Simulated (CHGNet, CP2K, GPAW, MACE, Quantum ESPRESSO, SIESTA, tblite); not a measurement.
# Codes compared on random zinc-blende (B, In, Al)As solid solution (64 atoms)

Aim: run random zinc-blende (B, In, Al)As solid solution (64 atoms) in several programs and set results side by side. A plane-wave run serves as the reference.

Calculated with Quantum ESPRESSO 7.5; Kohn-Sham DFT, PBE, SSSP efficiency 1.3.0 pseudopotentials, plane waves.

### Step 1. The structure

The cell holds 64 atoms: 11 Al, 32 As, 10 B and 11 In. Cell: a = 10.998 Å, b = 10.998 Å, c = 10.998 Å, α = 90.0°, β = 90.0°, γ = 90.0°. Zinc-blende lattice (a = 5.499 Å, the mean of the end members), 2 x 2 x 2 cells, metal sites filled at random with 10 B, 11 In, 11 Al; every coordinate displaced by a Gaussian of 0.02 Å. Then every atom was moved at random, 0.05 Å r.m.s. a Cartesian component.

### Step 2. Reference: Quantum ESPRESSO, plane waves

Input file pw.in:

```
&control
  calculation = 'scf'
  pseudo_dir = './pseudo'
  outdir = './tmp'
  disk_io = 'none'
  tprnfor = .true.
  tstress = .true.
/
&system
  ibrav = 0
  nat = 64
  ntyp = 4
  ecutwfc = 50
  ecutrho = 400
  nosym = .true.
  occupations = 'smearing'
  smearing = 'fd'
  degauss = 0.003675
/
&electrons
  conv_thr = 3.2e-07
  electron_maxstep = 100
  mixing_beta = 0.2
  mixing_mode = 'local-TF'
  diagonalization = 'david'
/
ATOMIC_SPECIES
Al 26.982 Al.upf
As 74.922 As.upf
B 10.810 B.upf
In 114.818 In.upf
CELL_PARAMETERS angstrom
10.99800 0.00000 0.00000
0.00000 10.99800 0.00000
0.00000 0.00000 10.99800
ATOMIC_POSITIONS crystal
Al 0.99971 0.01089 0.99719
As 0.12439 0.12690 0.12488
B 0.00215 0.24859 0.25140
As 0.12303 0.37005 0.37507
B 0.25215 0.99998 0.24550
As 0.37108 0.12383 0.37963
In 0.24303 0.23761 0.00232
As 0.37388 0.36814 0.11889
B 0.00132 0.00295 0.50109
As 0.12394 0.13794 0.62882
B 0.99677 0.26147 0.75337
As 0.12619 0.37958 0.86934
[... 48 atom lines left out ...]
Al 0.74278 0.49817 0.75809
As 0.87514 0.62651 0.88184
In 0.75326 0.74503 0.49565
As 0.87143 0.87398 0.62598
K_POINTS gamma
```

On the command line:

```bash
$ OMP_NUM_THREADS=1 mpirun -np 4 pw.x -in pw.in > output.txt
```

Log:

```text
Program PWSCF
     gamma-point specific algorithms are used
     one sub-group per band group will be used
     scalapack distributed-memory algorithm (size of sub-group:  2*  2 procs)
     Parallelization info
     sticks:   dense  smooth     PW     G-vecs:    dense   smooth      PW
     Min        3438    1716    430               303234   107168   13426
     Max        3439    1718    432               303239   107174   13432
     Sum       13753    6869   1725              1212941   428689   53715
     bravais-lattice index     =            0
     lattice parameter (alat)  =      20.7832  a.u.
     unit-cell volume          =    8977.1348 (a.u.)^3
     number of atoms/cell      =           64
     number of atomic types    =            4
     number of electrons       =       366.00
[... lines left out ...]
     scf convergence threshold =      3.2E-07
[... lines left out ...]
     number of k points=     1  Fermi-Dirac smearing, width (Ry)=  0.0037
[... lines left out ...]
     total energy              =   -2672.51761121 Ry
[... lines left out ...]
     total energy              =   -2671.97975361 Ry
[... lines left out ...]
     total energy              =   -2672.20441268 Ry
[... lines left out ...]
     total energy              =   -2672.22144512 Ry
[... lines left out ...]
     total energy              =   -2672.22144454 Ry
[... lines left out ...]
    -8.7248  -8.6621  -8.5909  -8.4597  -8.4304  -8.4140  -8.3804  -8.3502
    -8.3171  -8.2846  -8.2810  -8.2752  -8.2624  -8.2369  -8.2275  -8.2032
    -8.1871  -8.1714  -8.1593  -8.1352  -8.1338  -8.1087  -8.0816  -8.0678
[...]
9.4075   9.4889   9.5732   9.6119   9.7079   9.7635   9.7946   9.8660
     9.8923   9.9862  10.0248  10.0684  10.1020  10.1864  10.2430  10.3693
    10.4671  10.4818  10.5686  10.6368
     the Fermi energy is     7.4196 ev
!    total energy              =   -2672.22144486 Ry
     estimated scf accuracy    <       0.00000013 Ry
     smearing contrib. (-TS)   =      -0.00006180 Ry
     internal energy E=F+TS    =   -2672.22138306 Ry
     The total energy is F=E-TS. E is the sum of the following terms:
     one-electron contribution =    -974.43071308 Ry
     hartree contribution      =     712.82703163 Ry
     xc contribution           =    -878.89904097 Ry
     ewald contribution        =   -1150.09389734 Ry
     one-center paw contrib.   =    -381.62476330 Ry
     convergence has been achieved in  15 iterations
     Forces acting on atoms (cartesian axes, Ry/au):
     atom    1 type  1   force =     0.02670079   -0.05983361    0.03851632
     atom    2 type  2   force =    -0.10253592   -0.10100656    0.22873279
     atom    3 type  3   force =    -0.00523682   -0.00617245    0.00450330
[...]
atom   63 type  4   force =    -0.09663472    0.06812554    0.11193103
     atom   64 type  2   force =     0.15151019    0.04926833   -0.08460773
     Total force =     0.986282     Total SCF correction =     0.000816
     Computing stress (Cartesian axis) and pressure
          total   stress  (Ry/bohr**3)                   (kbar)     P=      116.17
   0.00078438  -0.00002733  -0.00008702          115.39       -4.02      -12.80
  -0.00002733   0.00077301   0.00001415           -4.02      113.71        2.08
  -0.00008702   0.00001415   0.00081179          -12.80        2.08      119.42
     Message from routine punch:
     Nothing written, as per user request (disk_io='none')
```

It took 2.6 min on 4 MPI ranks of Arm Neoverse V1, shared host; peak memory 2.8 GiB.

Banners, paths, timers and routine set-up lines are dropped from the logs unmarked, and long logs keep their key lines alone; longer cuts are marked.

Numbers from this run:

| Quantity | Value |
| --- | --- |
| r.m.s. force component | 1.83 eV/Å |
| longest force | 7.152 eV/Å |
| pressure | 11.62 GPa |
| gap (highest filled to lowest empty level) | 0.8028 eV |

### Step 3. What was run beside it

The programs:
- CHGNet: machine-learned potential, published weights.
- CP2K 2026.2: Gaussian basis with GTH pseudopotentials and a plane-wave density; labels give functional, basis (MOLOPT sets; SR short-range, UZH the newer set with its own potentials), grid cutoff/relative cutoff and solver (OT: orbital transformation; TRS4, TC2, SIGN: linear-scaling purification with its sparsity filter), or its built-in tight binding.
- GPAW 26.7.0: PAW with atomic orbitals (LCAO), plane waves or a real-space grid of spacing h.
- MACE: machine-learned potential, published weights.
- SIESTA 5.4.2: numerical atomic orbitals, whose automatically made sets are far from complete, with PseudoDojo norm-conserving potentials that we converted to its format (checked against plane waves on the same files for H, C, O, Si, Ge and Ca alone); labels give functional, basis size, energy shift and mesh cutoff.

All use the same cell and atoms; the electronic-structure runs use the same k-mesh, and an electronic temperature of 580 K (0.05 eV) where levels are smeared.

Differences are against the plane-wave reference, forces as r.m.s. over components; share is that over the reference's r.m.s. force, slope the least-squares factor from reference forces to these. Total energies of different programs have different zeros and aren't compared.

```
                                                          run  Δ force, r.m.s. (meV/Å)  share (%)  slope  Δ pressure (GPa)  Δ gap (eV)  cores  CPU time  memory (GiB)
                                                    reference                        -          -      -                 -           -      4    10 min           2.8
                                       CHGNet 0.3.0 potential                      588       32.1  1.215            -0.420           -      1         -             -
                                      CHGNet r2SCAN potential                      367       20.1  1.017             -4.26           -      1         -             -
      CP2K PBE, DZVP-UZH, 400/50 Ry, diagonalisation (coarse)                     35.3       1.93  1.013             0.537      0.0161      4         -             -
               CP2K PBE, DZVP-UZH, 800/50 Ry, diagonalisation                     35.0       1.91  1.013             0.537      0.0161      2         -             -
CP2K PBE, TZVP-MOLOPT (partly SR), 800/50 Ry, diagonalisation                     27.2       1.48  1.008             0.478     -0.0082      2         -             -
                                  GPAW LDA, LCAO dzp, h 0.2 Å                      108       5.92  0.954                 -     -0.0283      1         -             -
                                  GPAW PBE, LCAO dzp, h 0.2 Å                     52.8       2.89  1.022                 -      0.0503      1         -             -
            GPAW PBE, LCAO dzp, h 0.2 Å, other mixer settings                     52.9       2.89  1.022                 -      0.0502      1         -             -
                                 GPAW PBE, plane waves 550 eV                     35.2       1.92  0.987            -0.333     -0.0019      1         -             -
                                 MACE MP-0b3 medium potential                      225       12.3  1.028             0.831           -      1         -             -
                  SIESTA PBE, TZP, shift 0.01 Ry, mesh 300 Ry                     64.3       3.52  1.026            -0.346       0.143      2         -             -
```

Rows marked coarse were listed beforehand as settings not expected to be converged; some can still land near the reference.

CPU time is summed over cores on a shared host, where runs went side by side, so it is rough. Memory under MPI is the largest rank's times the ranks.

Runs without a result: tblite GFN1-xTB (ended with an error: overlap matrix not positive definite).

Mean charges by element (e), by run and scheme:

```
                                                          run     scheme     Al     As      B     In
               CP2K PBE, DZVP-UZH, 800/50 Ry, diagonalisation   Mulliken  +0.38  -0.13  -0.27  +0.23
               CP2K PBE, DZVP-UZH, 800/50 Ry, diagonalisation  Hirshfeld  +0.15  -0.11  -0.03  +0.21
CP2K PBE, TZVP-MOLOPT (partly SR), 800/50 Ry, diagonalisation   Mulliken  +0.20  +0.18  -0.43  -0.33
CP2K PBE, TZVP-MOLOPT (partly SR), 800/50 Ry, diagonalisation  Hirshfeld  +0.15  -0.11  -0.03  +0.21
                  SIESTA PBE, TZP, shift 0.01 Ry, mesh 300 Ry  Hirshfeld  +0.10  -0.09  -0.04  +0.21
```

Within one program, basis, potentials and functional, energies share a zero. Each run against its twin at the usual cutoff or grid and solver:

```
                                              run                                  twin  Δ energy (meV/atom)  Δ force, r.m.s. (meV/Å)
   CP2K PBE, DZVP-UZH, 400/50 Ry, diagonalisation  DZVP-UZH, 800/50 Ry, diagonalisation               -0.009                     4.37
GPAW PBE, LCAO dzp, h 0.2 Å, other mixer settings                     LCAO dzp, h 0.2 Å                    0                     1.59
```

### Step 4. What came out

```
reference r.m.s. force component                       : 1.83 eV/Å
nearest in forces                                      : CP2K PBE, TZVP-MOLOPT (partly SR), 800/50 Ry, diagonalisation, 1.5 %
farthest in forces                                     : CHGNet 0.3.0 potential, 32 %
```

In words: PBE on plane waves or a grid with other potentials, cutoffs or grids, coarse settings apart, differs from the reference by 1.9 % (GPAW PBE, plane waves 550 eV) of the r.m.s. force; this holds the reference's own error, so differences of a few per cent don't tell which side is nearer the exact PBE result. The PBE runs in local orbitals, coarse settings apart, differ by 1.5 % (CP2K PBE, TZVP-MOLOPT (partly SR), 800/50 Ry, diagonalisation) to 3.5 % (SIESTA PBE, TZP, shift 0.01 Ry, mesh 300 Ry); basis, grid and potentials can all enter. Machine-learned potentials differ by 12 % (MACE MP-0b3 medium potential) to 32 % (CHGNet 0.3.0 potential); they were trained on other programs' data, some at another functional. Rows with another functional or a dispersion term differ by 5.9 % (GPAW LDA, LCAO dzp, h 0.2 Å), which mixes the change of model with differences of basis and potentials. Runs with settings chosen to be coarse differ by 1.9 % (CP2K PBE, DZVP-UZH, 400/50 Ry, diagonalisation), their programs' other errors included. At the same functional, gaps differ from the reference's 0.803 eV by between -0.01 and +0.14 eV. These are spacings on the run's k-points, which needn't hold the band edges. Charges hang on scheme and program or settings: among these rows the mean for In runs from -0.33 to +0.23 e, even in sign. In the reference: filled and empty levels are parted by 0.803 eV on the run's k-points; the mesh holds the band edges only if they fold onto it, so the gap at this level can be narrower or closed, while semilocal functionals tend to narrow gaps against experiment. The potentials hold different valence shells: 366 electrons in the reference, 686 in SIESTA; this bears on differences. The reference's pressure holds the uncorrected Pulay stress of its 50 Ry basis, so small pressure differences, and their order, may be the reference's own error. Machine-learned potentials mimic data converged in k, so the reference's own k-point error enters their differences. The host structure and its lattice constant were typed by rule, without a check against the phase diagram. The reference's pressure of 12 GPa belongs to a cell and atoms that aren't relaxed at this level. The electronic-structure runs sample only Γ, in a cell whose shortest periodic width is 11 Å.

[Also dropped from logs without a mark: logging warnings of Python, and SIESTA's first energy breakdown and zero terms.]

[Logs are printed without paths, hosts, clocks, repeated set-up lines and the standing remarks that a program may print on its own settings, such as how far it seeks lower states.]

[Hosts, paths, dates, database ids (printed as entryN), source tags and the programs' standing remarks are cut or masked in the printed files.]
